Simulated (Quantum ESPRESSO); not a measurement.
# 1T-PtSSe, 1 layer: a series in biaxial strain, part 3 of 9

Aim: how the results for 1T-PtSSe, 1 layer change with biaxial strain.

Quantum ESPRESSO 7.5; plane-wave DFT, PBE, GBRV ultrasoft pseudopotentials.

So far. Step 2 (Relaxing cell and ions of the reference):  The last row is no step: it is a fresh SCF in the final cell with a new plane-wave basis, +0 meV from the row before. Step 3 (Relaxing the ions, -4 %): The relaxation lowers the energy by 33 meV an atom.

### 4. SCF with pw.x, -4 %

The self-consistent run of this member.

File m0.scf.in:

```
&control
  prefix = 'm0.scf'
  outdir = './out'
  pseudo_dir = './pseudo'
  calculation = 'scf'
  tprnfor = .true.
  tefield = .true.
  dipfield = .true.
/
&system
  ibrav = 0
  nat = 3
  ntyp = 3
  ecutwfc = 40
  ecutrho = 200
  occupations = 'smearing'
  smearing = 'fd'
  degauss = 0.002
  edir = 3
  emaxpos = 0.97
  eopreg = 0.04
  eamp = 0.0
  nbnd = 18
/
&electrons
  conv_thr = 1e-09
  mixing_beta = 0.4
  electron_maxstep = 120
  mixing_mode = 'plain'
/
ATOMIC_SPECIES
  Se  78.9710  se_pbe_v1.uspp.F.UPF
  Pt  195.0840  pt_pbe_v1.4.uspp.F.UPF
  S   32.0600  s_pbe_v1.4.uspp.F.UPF
CELL_PARAMETERS angstrom
  3.51168275904000 0.00000000000000 0.00000000000000
  -1.75584137952000 3.04120647936000 0.00000000000000
  0.00000000000000 0.00000000000000 17.12240764700000
ATOMIC_POSITIONS crystal
  Se  0.666666666700 0.333333333300 0.422517073700
  Pt  0.000000000000 0.000000000000 0.506237515400
  S   0.333333333300 0.666666666700 0.580985666900
K_POINTS automatic
  12 12 1 0 0 0
```

The run is started by

```sh
OMP_NUM_THREADS=1 mpirun -n 4 pw.x -nk 4 -in m0.scf.in > m0.scf.out
```

The log of the run:

```text
[banner, memory and clock lines left out]
Program PWSCF v.7.5 starts
[citation notice left out]

[...]
bravais-lattice index     =            0
     lattice parameter (alat)  =       6.6361  a.u.
     unit-cell volume          =    1234.0212 (a.u.)^3
     number of atoms/cell      =            3
     number of atomic types    =            3
     number of electrons       =        28.00
     number of Kohn-Sham states=           18
     kinetic-energy cutoff     =      40.0000  Ry
     charge density cutoff     =     200.0000  Ry
     scf convergence threshold =      1.0E-09
     mixing beta               =       0.4000
     number of iterations used =            8  plain     mixing
     Exchange-correlation=  SLA  PW   PBX  PBC
                           (   1   4   3   4   0   0   0)

[...]
PseudoPot. # 1 for Se read from file:
     ./pseudo/se_pbe_v1.uspp.F.UPF
     Pseudo is Ultrasoft + core correction, Zval =  6.0
     Generated by new atomic code, or converted to UPF format
     Using radial grid of  877 points,  6 beta functions with:
                l(1) =   0
                l(2) =   0
                l(3) =   1
                l(4) =   1
                l(5) =   2
                l(6) =   2
     Q(r) pseudized with  8 coefficients,  rinner =    1.300   1.300   1.300
                                                       1.300   1.300

     PseudoPot. # 2 for Pt read from file:
     ./pseudo/pt_pbe_v1.4.uspp.F.UPF
     Pseudo is Ultrasoft + core correction, Zval = 16.0
     Generated by new atomic code, or converted to UPF format
     Using radial grid of  985 points,  6 beta functions with:
                l(1) =   0
                l(2) =   0
                l(3) =   1
                l(4) =   1
                l(5) =   2
                l(6) =   2
     Q(r) pseudized with  8 coefficients,  rinner =    1.300   1.300   1.300
                                                       1.300   1.300

     PseudoPot. # 3 for S  read from file:
     ./pseudo/s_pbe_v1.4.uspp.F.UPF
     Pseudo is Ultrasoft + core correction, Zval =  6.0
     Generated by new atomic code, or converted to UPF format
     Using radial grid of  907 points,  6 beta functions with:
                l(1) =   0
                l(2) =   0
                l(3) =   1
                l(4) =   1
                l(5) =   2
                l(6) =   2
     Q(r) pseudized with  8 coefficients,  rinner =    1.300   1.300   1.300
                                                       1.300   1.300

     atomic species   valence    mass     pseudopotential
     Se                6.00    78.97100     Se( 1.00)
     Pt               16.00   195.08400     Pt( 1.00)
     S                 6.00    32.06000     S ( 1.00)

     No symmetry found

[...]
number of k points=    74  Fermi-Dirac smearing, width (Ry)=  0.0020
[...]
Dense  grid:    58783 G-vectors     FFT dimensions: (  30,  30, 150)

     Smooth grid:    42233 G-vectors     FFT dimensions: (  27,  27, 135)

     Initial potential from superposition of free atoms

     starting charge      27.4999, renormalised to      28.0000

     negative rho (up, down):  1.843E-01 0.000E+00

     Adding external electric field

     Computed dipole along edir(3) :
        Dipole                0.0316 Ry au,          0.0803 Debye
        Dipole field          0.0003 Ry au,

        Potential amp.       -0.0200 Ry
        Total length         31.0624 bohr

     Starting wfcs are   20 randomized atomic wfcs

     per-process dynamical memory:    67.9 Mb

     Self-consistent Calculation

     iteration #  1     ecut=    40.00 Ry     beta= 0.40
     Davidson diagonalization with overlap
     ethr =  1.00E-02,  avg # of iterations =  5.2

     negative rho (up, down):  1.738E-01 0.000E+00

     Adding external electric field

     Computed dipole along edir(3) :
        Dipole               -0.0929 Ry au,         -0.2361 Debye
        Dipole field         -0.0009 Ry au,

        Potential amp.        0.0588 Ry
        Total length         31.0624 bohr

     total energy              =    -277.75332412 Ry
     estimated scf accuracy    <       1.95974890 Ry

     iteration #  2     ecut=    40.00 Ry     beta= 0.40
[...]
negative rho (up, down):  1.757E-01 0.000E+00

[...]
Dipole               -0.0661 Ry au,         -0.1680 Debye
[...]
total energy              =    -278.27792579 Ry
     estimated scf accuracy    <       1.31399418 Ry

     iteration #  3     ecut=    40.00 Ry     beta= 0.40
[...]
negative rho (up, down):  1.745E-01 0.000E+00

[...]
Dipole               -0.1705 Ry au,         -0.4334 Debye
[...]
total energy              =    -278.45955713 Ry
     estimated scf accuracy    <       0.01810690 Ry

     iteration #  4     ecut=    40.00 Ry     beta= 0.40
[...]
negative rho (up, down):  1.744E-01 0.000E+00

[...]
Dipole               -0.0624 Ry au,         -0.1586 Debye
[...]
total energy              =    -278.46089537 Ry
     estimated scf accuracy    <       0.07353012 Ry

     iteration #  5     ecut=    40.00 Ry     beta= 0.40
[...]
negative rho (up, down):  1.740E-01 0.000E+00

[...]
Dipole               -0.0793 Ry au,         -0.2017 Debye
[...]
total energy              =    -278.46501291 Ry
     estimated scf accuracy    <       0.00734308 Ry

     iteration #  6     ecut=    40.00 Ry     beta= 0.40
[...]
negative rho (up, down):  1.740E-01 0.000E+00

[...]
Dipole               -0.0837 Ry au,         -0.2127 Debye
[...]
total energy              =    -278.46584591 Ry
     estimated scf accuracy    <       0.00223568 Ry

[...]
iteration # 10     ecut=    40.00 Ry     beta= 0.40
[...]
negative rho (up, down):  1.741E-01 0.000E+00

[...]
Dipole               -0.0803 Ry au,         -0.2040 Debye
[...]
total energy              =    -278.46633592 Ry
     estimated scf accuracy    <       0.00000036 Ry

     iteration # 11     ecut=    40.00 Ry     beta= 0.40
[...]
negative rho (up, down):  1.741E-01 0.000E+00

[...]
Dipole               -0.0802 Ry au,         -0.2039 Debye
[...]
total energy              =    -278.46633600 Ry
     estimated scf accuracy    <       0.00000007 Ry

     iteration # 12     ecut=    40.00 Ry     beta= 0.40
[...]
negative rho (up, down):  1.741E-01 0.000E+00

[...]
Dipole               -0.0802 Ry au,         -0.2039 Debye
[...]
total energy              =    -278.46633602 Ry
     estimated scf accuracy    <          3.3E-09 Ry

     iteration # 13     ecut=    40.00 Ry     beta= 0.40
[...]
negative rho (up, down):  1.741E-01 0.000E+00

[...]
Dipole               -0.0803 Ry au,         -0.2040 Debye
[...]
End of self-consistent calculation

          k = 0.0000 0.0000 0.0000 (  5309 PWs)   bands (ev):

   -53.7148 -53.6745 -53.6745 -15.0923 -13.2109  -6.4106  -6.1105  -6.1105
    -3.8122  -3.8122  -2.3842  -1.6691  -0.7454  -0.7454   2.3201   2.3201
     3.8475   4.7809

          k = 0.0000 0.0962 0.0000 (  5309 PWs)   bands (ev):

   -53.7146 -53.6761 -53.6749 -15.0036 -13.2072  -6.3395  -6.1291  -6.0624
    -3.9334  -3.8706  -2.5013  -1.6580  -0.7851  -0.7205   1.8216   2.1989
     4.0263   4.9151

[...]
the Fermi energy is     0.0746 ev

!    total energy              =    -278.46633602 Ry
     estimated scf accuracy    <          4.9E-10 Ry
     smearing contrib. (-TS)   =      -0.00000000 Ry
     internal energy E=F+TS    =    -278.46633602 Ry

     The total energy is F=E-TS. E is the sum of the following terms:
     one-electron contribution =    -931.43355273 Ry
     hartree contribution      =     469.74963210 Ry
     xc contribution           =     -95.04447560 Ry
     ewald contribution        =     278.26199463 Ry
     electric field correction =       0.00006559 Ry

     convergence has been achieved in  13 iterations

     negative rho (up, down):  1.741E-01 0.000E+00

     Forces acting on atoms (cartesian axes, Ry/au):

     atom    1 type  1   force =    -0.00000001    0.00000001   -0.00011079
     atom    2 type  2   force =     0.00000008    0.00000001    0.00002110
     atom    3 type  3   force =    -0.00000006   -0.00000002    0.00008968

     Total force =     0.000144     Total SCF correction =     0.000060
     SCF correction compared to forces is large: reduce conv_thr to get better values

[...]
```

Wall time 96 s (4 MPI ranks of Arm Neoverse N1, shared host); peak memory 0.56 GiB.

Read from the output:

| Property | Result |
| --- | --- |
| free energy | -3788.7275 eV |
| Fermi energy | 0.0746 eV |
| dipole along the normal | -0.04247 e·Å |
| valence top, on the run's zero | -0.7205 eV |
| conduction bottom, on the run's zero | 0.6532 eV |
| gap by band count | 1.374 eV |

### 5. Potential by pp.x, -4 %

plot_num = 11 writes the bare and Hartree potential, from which vacuum levels or, in a crystal, the mean potential are read.

File m0.pot.in:

```
&inputpp
  prefix = 'm0.scf'
  outdir = './out'
  filplot = 'm0.pot.dat'
  plot_num = 11
/
```

The run is started by

```sh
OMP_NUM_THREADS=1 mpirun -n 4 pp.x -in m0.pot.in > m0.pot.out
```

The log of the run:

```text
[banner, memory and clock lines left out]
Program POST-PROC v.7.5 starts

          URL

     ./out/m0.scf.save/

     IMPORTANT: XC functional enforced from input :
     Exchange-correlation= PBE
                           (   1   4   3   4   0   0   0)
     Any further DFT definition will be discarded
     Please, verify this is what you really want

     negative rho (up, down):  1.741E-01 0.000E+00

     Adding external electric field

     Computed dipole along edir(3) :
        Dipole               -0.0803 Ry au,         -0.2040 Debye
        Dipole field         -0.0008 Ry au,

        Potential amp.        0.0508 Ry
        Total length         31.0624 bohr

     Calling punch_plot, plot_num =  11

     Adding external electric field

     Computed dipole along edir(3) :
        Dipole               -0.0803 Ry au,         -0.2040 Debye
        Dipole field         -0.0008 Ry au,

        Potential amp.        0.0508 Ry
        Total length         31.0624 bohr

     Writing data to file  m0.pot.dat
     Message from routine chdens:
     namelist plot not found or invalid, exiting
```

Run time: 1.5 s. Hardware: 4 MPI ranks; peak memory 0.08 GiB; 5.4 s of CPU time.

This step gave:

| Property | Result |
| --- | --- |
| slope of the potential above | 1.37e-4 eV/Å |
| upper vacuum line continued to the top atoms, over the valence top | 6.136 eV |
| slope of the potential below | -1.07e-4 eV/Å |
| lower vacuum line continued to the bottom atoms, over the valence top | 5.417 eV |
| vacuum level at the upper face over the valence top of the mesh | 6.137 eV |
| vacuum level at the lower face over the valence top of the mesh | 5.417 eV |

Electrostatic potential energy of an electron, with the sawtooth; zero at the highest filled level of the SCF mesh. Table of potential energy, planar mean by z:

```tsv
z (Å)	potential energy, planar mean (eV)
0.0	5.60
0.5	5.42
1.0	5.42
1.5	5.42
2.0	5.42
2.5	5.42
3.0	5.42
3.5	5.42
4.0	5.41
4.5	5.40
5.0	5.34
5.5	5.12
6.0	4.12
6.5	-0.0598
7.0	-11.3
7.5	-11.9
8.0	-7.32
8.5	-14.1
9.0	-12.7
9.5	-8.14
10.0	-10.1
10.5	-1.30
11.0	4.48
11.5	5.78
12.0	6.06
12.5	6.12
13.0	6.13
13.5	6.14
14.0	6.14
14.5	6.14
15.0	6.14
15.5	6.14
16.0	6.14
16.5	6.14
17.0	5.73
```

(Part 3 of 9 ends here.)

[Logs are printed without paths, hosts, clocks, repeated set-up lines and the standing remarks that a program may print on its own settings, such as how far it seeks lower states.]

[Hosts, paths, dates, database ids (printed as entryN), source tags and the programs' standing remarks are cut or masked in the printed files.]

[Maps of the electrostatic potential energy from the unnamed code leave out the sawtooth potential of an applied field or a dipole correction, so their vacuum need not be flat; planar profiles and work functions include it.]
